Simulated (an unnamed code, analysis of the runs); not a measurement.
# oligo(phenylene ethynylene) of 3 rings with thiolate ends, between Au (111) faces with pyramids

Wanted: the relaxed junction, T(E), conductance and thermopower.

Method: DFT PBE, plane waves, PAW; relaxation of a junction, electrodes held but for their tips, in the first sound run; inputs show where later runs differ, in the unnamed code.

This is a report of a sequence of runs, with most program output left out.

## Step 1: Set-up

The cell holds 125 atoms: 89 Au, 2 S, 22 C and 12 H. Cell: a = 8.825 Å, b = 8.825 Å, c = 49.661 Å, α = 90.0°, β = 90.0°, γ = 60.0°. Electrodes: Au (111) 3x3 face with a four-atom pyramid; the apex atoms were set 21.176 Å apart; the free molecule is Sc1ccc(C#Cc2ccc(C#Cc3ccc(S)cc3)cc2)cc1. Regions: lower lead, 49 atoms (49 Au); bridge, 36 atoms (2 S, 22 C and 12 H); upper lead, 40 atoms (40 Au). The structure is stacked along c, and the current runs across the ab planes.

## Step 2: Relaxation of the scattering region

The bridge and the electrodes' tips relax, while 81 atoms stay at the lead's spacing, so that the ends still repeat as a lead.

The input, input.yaml:

```yaml
crystal:
  lattice:
    - [8.8246926292, 0.0, 0.0]
    - [4.4123463146, 7.6424079975, 0.0]
    - [0.0, 0.0, 49.6608442546]
  atoms:
    - { symbol: Au, position: [0.5, 0.5, 0.0] }
    - { symbol: Au, position: [0.5, 0.833333333, 0.0] }
    - { symbol: Au, position: [0.5, 0.166666667, 0.0] }
    - { symbol: Au, position: [0.833333333, 0.5, 0.0] }
    - { symbol: Au, position: [0.833333333, 0.833333333, 0.0] }
    - { symbol: Au, position: [0.833333333, 0.166666667, 0.0] }
    - { symbol: Au, position: [0.166666667, 0.5, 0.0] }
    - { symbol: Au, position: [0.166666667, 0.833333333, 0.0] }
    - { symbol: Au, position: [0.166666667, 0.166666667, 0.0] }
    - { symbol: Au, position: [0.611111111, 0.611111111, 0.048363598] }
    - { symbol: Au, position: [0.611111111, 0.944444444, 0.048363598] }
    - { symbol: Au, position: [0.611111111, 0.277777778, 0.048363598] }
    - { symbol: Au, position: [0.944444444, 0.611111111, 0.048363598] }
    - { symbol: Au, position: [0.944444444, 0.944444444, 0.048363598] }
    - { symbol: Au, position: [0.944444444, 0.277777778, 0.048363598] }
    - { symbol: Au, position: [0.277777778, 0.611111111, 0.048363598] }
    - { symbol: Au, position: [0.277777778, 0.944444444, 0.048363598] }
    - { symbol: Au, position: [0.277777778, 0.277777778, 0.048363598] }
    - { symbol: Au, position: [0.722222222, 0.722222222, 0.096727196] }
    - { symbol: Au, position: [0.722222222, 0.055555556, 0.096727196] }
    - { symbol: Au, position: [0.722222222, 0.388888889, 0.096727196] }
    - { symbol: Au, position: [0.055555556, 0.722222222, 0.096727196] }
    - { symbol: Au, position: [0.055555556, 0.055555556, 0.096727196] }
    - { symbol: Au, position: [0.055555556, 0.388888889, 0.096727196] }
    - { symbol: Au, position: [0.388888889, 0.722222222, 0.096727196] }
    - { symbol: Au, position: [0.388888889, 0.055555556, 0.096727196] }
    - { symbol: Au, position: [0.388888889, 0.388888889, 0.096727196] }
    - { symbol: Au, position: [0.833333333, 0.833333333, 0.145090795] }
    - { symbol: Au, position: [0.833333333, 0.166666667, 0.145090795] }
    - { symbol: Au, position: [0.833333333, 0.5, 0.145090795] }
[... 89 atom lines left out ...]
    - { symbol: Au, position: [0.055555556, 0.722222222, 0.951636402] }
    - { symbol: Au, position: [0.055555556, 0.055555556, 0.951636402] }
    - { symbol: Au, position: [0.055555556, 0.388888889, 0.951636402] }
    - { symbol: Au, position: [0.388888889, 0.722222222, 0.951636402] }
    - { symbol: Au, position: [0.388888889, 0.055555556, 0.951636402] }
    - { symbol: Au, position: [0.388888889, 0.388888889, 0.951636402] }
kpoints:
  mp_grid: { grid: [2, 2, 1] }
scf:
  occupations: { method: fermi_dirac, width: 0.1 }
hamiltonian:
  xc: pbe
relax:
  constraints:
    - { sites: [0, 1, 2, 3, 4, 5, 6, 7, 8, 9, 10, 11, 12, 13, 14, 15, 16, 17, 18, 19, 20, 21, 22, 23, 24, 25, 26, 27, 28, 29, 30, 31, 32, 33, 34, 35, 36, 37, 38, 39, 40, 41, 42, 43, 44, 89, 90, 91, 92, 93, 94, 95, 96, 97, 98, 99, 100, 101, 102, 103, 104, 105, 106, 107, 108, 109, 110, 111, 112, 113, 114, 115, 116, 117, 118, 119, 120, 121, 122, 123, 124] }
  f_tol: 0.05
  max_steps: 35
```

Started as:

```sh
dft run input.yaml --threads 16 --pin off --max-ram 61440MiB --backend cuda --events-out ev --progress --plain --runs-dir out
```

The job ended after 98 s (1 × NVIDIA GB200 with 16 threads of Arm Neoverse V2, shared host; peak memory 2.4 GiB; 5.2 min of CPU time).

This run has no spin polarisation although its electron count is odd.

Relaxation path (22 of 34):

| step | energy less that of the first step (eV) | largest force component (eV/Å) |
| --- | --- | --- |
| 1 | 0.0000 | 1.9666 |
| 3 | -1.2655 | 0.3423 |
| 4 | -1.2458 | 0.4249 |
| 6 | -1.3371 | 0.0859 |
| 7 | -1.3490 | 0.0677 |
| 9 | -1.3679 | 0.1613 |
| 10 | -1.3745 | 0.1187 |
| 12 | -1.3902 | 0.1448 |
| 14 | -1.4146 | 0.1695 |
| 15 | -1.4296 | 0.2383 |
| 17 | -1.4710 | 0.2646 |
| 18 | -1.4968 | 0.2255 |
| 20 | -1.5362 | 0.1870 |
| 21 | -1.5533 | 0.1535 |
| 23 | -1.5754 | 0.0965 |
| 25 | -1.5880 | 0.2723 |
| 26 | -1.5921 | 0.0656 |
| 28 | -1.5972 | 0.1512 |
| 29 | -1.6006 | 0.0853 |
| 31 | -1.6040 | 0.0309 |
| 32 | -1.6047 | 0.0636 |
| 34 | -1.6057 | 0.0336 |

Relaxation step 4 was tried and not accepted.

The atoms that moved most (Å):

```
atom      dx      dy      dz  length
 H78  -2.714  -0.668   0.822   2.913
 H80   2.713   0.667  -0.822   2.912
 H79  -2.543  -0.829   0.796   2.790
 H81   2.542   0.828  -0.796   2.789
 C60  -1.527  -0.371   0.476   1.641
 C63   1.526   0.369  -0.476   1.640
 C61  -1.436  -0.459   0.435   1.569
 C64   1.435   0.458  -0.435   1.568
```

This step gave:

* energy at zero smearing: -1177788.2187 eV

The largest force component on a free atom ends at 0.034 eV/Å, under the limit of 0.05. The apex atoms end 21.96 Å apart, and their nearest bridge atoms lie at 2.31 Å (Au–S) and 2.31 Å (Au–S).

## Step 3: The open system

This step: DFT PBE, plane waves, PAW; transmission of a junction between electrodes (unnamed code).

The cell is now read as a scatterer between two semi-infinite leads, named by two sites one period apart. The scattering states in its self-consistent potential are matched to the leads' states at each energy. A mesh across the current samples the surface zone of the faces.

input.yaml, as its differences from that of step 2:

```diff
@@ -44,3 +44,3 @@
 kpoints:
-  mp_grid: { grid: [2, 2, 1] }
+  mp_grid: { grid: [4, 4, 1] }
 scf:
@@ -49,6 +49,12 @@
   xc: pbe
-relax:
-  constraints:
-    - { sites: [0, 1, 2, 3, 4, 5, 6, 7, 8, 9, 10, 11, 12, 13, 14, 15, 16, 17, 18, 19, 20, 21, 22, 23, 24, 25, 26, 27, 28, 29, 30, 31, 32, 33, 34, 35, 36, 37, 38, 39, 40, 41, 42, 43, 44, 89, 90, 91, 92, 93, 94, 95, 96, 97, 98, 99, 100, 101, 102, 103, 104, 105, 106, 107, 108, 109, 110, 111, 112, 113, 114, 115, 116, 117, 118, 119, 120, 121, 122, 123, 124] }
-  f_tol: 0.05
-  max_steps: 35
+output:
+  transmission:
+    leads: [[116, 4]]
+    e_range: [-1.54, 1.54]
+    de: 0.035
+    kmesh: [6, 6]
+  dos: { projected: true, e_range: [-5, 4] }
+  write_potential: true
+  write_density: true
+  volumetric_format: npy
+  elf: true
```

Atom lines that are left out differ too.

It took 10 min on 1 × NVIDIA GB200 with 16 threads; peak memory 41 GiB.

This step gave:

| Property | Result |
| --- | --- |
| energy at zero smearing | -1177790.9730 eV |
| transmission at the energy nearest the Fermi level, one spin | 0.03259 |
| step of the lead's Hamiltonian | 14.9 meV |
| conductance of the junction | 0.04959 G₀ |
| conductance of the bulk lead, a 3×3 cell, mean over the mesh | 7.226 G₀ |
| channels of the bulk lead, one spin, mean over the mesh | 7.194 |

Table of transmission, one spin by energy, zero at the Fermi level:

```
energy (eV)  transmission, one spin
      -1.54                  0.0178
      -1.47                 0.00282
      -1.36                  0.0117
      -1.29                   0.139
      -1.26                   0.648
      -1.19                  0.0254
      -1.12                 0.00972
      -1.05                 0.00660
      -0.94                 0.00612
      -0.88                 0.00744
      -0.81                  0.0108
      -0.70                  0.0293
      -0.63                  0.0908
      -0.53                   0.980
      -0.46                   0.269
      -0.39                   0.142
      -0.28                   0.165
      -0.21                   0.406
      -0.17                   0.845
      -0.14                   0.777
      -0.04                  0.0542
       0.00                  0.0326
       0.04                  0.0184
       0.14                 0.00653
       0.21                 0.00398
       0.28                 0.00271
       0.39                 0.00177
       0.46                 0.00128
       0.53                 0.00106
       0.63                  9.0e-4
       0.70                  8.0e-4
       0.81                  8.4e-4
       0.88                  9.0e-4
       0.94                  1.0e-3
       1.05                 0.00128
       1.12                 0.00149
       1.19                 0.00181
       1.29                 0.00353
       1.36                 0.00382
       1.47                 0.00698
       1.54                  0.0119
```

Table of open channels of the lead, one spin by energy, zero at the Fermi level:

```csv
energy (eV),"open channels of the lead, one spin"
-1.54,4.69
-1.47,4.69
-1.36,5.19
-1.29,5.19
-1.19,5.53
-1.12,5.53
-1.05,5.86
-0.94,6.03
-0.88,6.03
-0.81,6.03
-0.70,6.08
-0.63,6.08
-0.53,6.42
-0.46,6.42
-0.39,6.75
-0.28,7.42
-0.21,7.25
-0.14,7.25
-0.04,7.25
0.00,7.19
0.04,7.25
0.14,7.25
0.21,7.14
0.28,7.25
0.39,7.25
0.46,7.25
0.53,7.42
0.63,7.75
0.70,7.92
0.81,7.92
0.88,7.92
0.94,7.92
1.05,7.86
1.12,7.92
1.19,7.83
1.29,7.5
1.36,7.5
1.47,7.83
1.54,7.83
```

Transmission over wavevector across the current, first component and second component. At 0.0000 eV from the Fermi level, one spin.

Ten even steps from '0' (0.0222) to '9' (0.0646):
```
122332
011191
001010
019111
123322
223232
```
Columns: wavevector across the current, first component (fraction of b1) from -0.5 to 0.333; rows upwards: second component (fraction of b2) from -0.5 to 0.333.

The planar mean of the electrostatic potential energy, less the Fermi level oscillates, so the rows of the table below give means over windows of 2 Å about each position, cut where the curve ends. Its first 14 maxima inside the range that stand out by 2 % of the span (Å: eV): 1.1: 0.709, 3.4: 0.400, 6.2: -0.00558, 8.4: 0.945, 10.8: 1.70, 13.1: 3.56, 16.1: 4.17, 18.1: 3.23, 20.3: 4.05, 21.5: 4.19, 22.6: 3.87, 25.0: 2.72, 26.9: 3.89, 28.0: 4.10. Its first 14 minima: 2.3: -16.2, 5.0: -15.7, 7.3: -16.0, 9.7: -16.0, 11.9: -1.80, 13.8: 2.65, 17.2: 1.95, 19.2: 1.95, 21.1: 3.57, 22.2: 3.38, 23.9: 2.03, 25.7: 2.03, 27.6: 3.42, 28.8: 3.44.

Table of planar mean of the electrostatic potential energy, less the Fermi level by z; means over each step:

```
z (Å)  planar mean of the electrostatic potential energy, less the Fermi level (eV)
    0                                                                         -9.21
    2                                                                         -8.62
    4                                                                         -7.13
    6                                                                         -6.37
    8                                                                         -7.24
   10                                                                         -8.09
   12                                                                         0.333
   14                                                                          2.97
   16                                                                          3.42
   18                                                                          2.52
   20                                                                          3.11
   22                                                                          3.71
   24                                                                          2.47
   26                                                                          2.62
   28                                                                          3.72
   30                                                                          2.87
   32                                                                          2.57
   34                                                                          3.54
   36                                                                          2.91
   38                                                                       -0.0509
   40                                                                         -9.00
   42                                                                         -8.41
   44                                                                         -6.92
   46                                                                         -6.50
   48                                                                         -7.39
```

By hand: the program gives 5.6974 × 10^12 S/m² over the cell's cross-section of 67.44 Å² = 6.744 × 10^-19 m², so one cell conducts 3.842 × 10^-6 S. Divided by G0 = 2e²/h = 7.748 × 10^-5 S this is 0.0496 G0, a resistance of 260 kΩ.

The conductance is 0.0496 G₀; the transmission at the nearest energy alone would give 0.0326 G₀, so T(E) varies within the thermal window. The value hangs on where a semilocal functional puts the molecule's levels, which is known only roughly. The lead's Hamiltonian steps by 14.9 meV, which the program lets pass, though it counts in the error estimate. The largest term of the program's error estimate is 137 %, from the steps of its leads' Hamiltonians or their offsets.

## Step 4: Landauer integrals

This step: Landauer integrals over the computed T(E), interpolated linearly between its energies (analysis of the runs above).

Conductance and thermopower are moments of T(E) over the thermal window; sliding the window along E stands for a gate that leaves T(E) rigid.

This step gave:

```yaml
conductance_at_300_k_interpolated_from_t_e: 0.05126 G₀
thermopower_at_300_k: 158.9 μV/K
lorenz_number_over_l0: 1.476
```

T(E) held rigid; rough near sharp steps of T(E). The conductance at 300 K by shift of the leads' level:

shift of the leads' level (eV), conductance at 300 K (G₀) and a bar:
```
   -1.200      0.111 ######
   -1.150      0.033 ##
   -1.100      0.013 #
   -1.050      0.008 
   -1.000      0.006 
   -0.900      0.007 
   -0.850      0.009 
   -0.800      0.013 #
   -0.750      0.022 #
   -0.700      0.045 ##
   -0.650      0.113 ######
   -0.600      0.293 ###############
   -0.550      0.550 #############################
   -0.500      0.552 #############################
   -0.450      0.334 #################
   -0.350      0.156 ########
   -0.300      0.181 #########
   -0.250      0.293 ###############
   -0.200      0.503 ##########################
   -0.150      0.572 ##############################
   -0.100      0.343 ##################
   -0.050      0.136 #######
    0.000      0.051 ###
    0.050      0.022 #
    0.100      0.011 
    0.200      0.005 
    0.250      0.003 
    0.300      0.003 
    0.350      0.002 
    1.200      0.002
```

T(E) held rigid; rough near sharp steps of T(E). The thermopower at 300 K by shift of the leads' level:

| shift of the leads' level (eV) | thermopower at 300 K (μV/K) |
| --- | --- |
| -1.200 | 144 |
| -1.150 | 199 |
| -1.100 | 149 |
| -1.050 | 65.8 |
| -1.000 | 17.2 |
| -0.900 | -27.5 |
| -0.850 | -47.7 |
| -0.800 | -75 |
| -0.750 | -111 |
| -0.700 | -147 |
| -0.650 | -152 |
| -0.600 | -110 |
| -0.550 | -39.5 |
| -0.500 | 34.2 |
| -0.450 | 77.8 |
| -0.350 | 6.31 |
| -0.300 | -52.6 |
| -0.250 | -78.0 |
| -0.200 | -46.1 |
| -0.150 | 22.7 |
| -0.100 | 97.6 |
| -0.050 | 149 |
| 0.000 | 159 |
| 0.050 | 138 |
| 0.100 | 102 |
| 0.200 | 55.8 |
| 0.250 | 44.7 |
| 0.300 | 37.2 |
| 0.350 | 32.3 |
| 1.200 | -29.2 |

[end of part 1 of 2]

[Logs are printed without paths, hosts, clocks, repeated set-up lines and the standing remarks that a program may print on its own settings, such as how far it seeks lower states.]

[Hosts, paths, dates, database ids (printed as entryN), source tags and the programs' standing remarks are cut or masked in the printed files.]
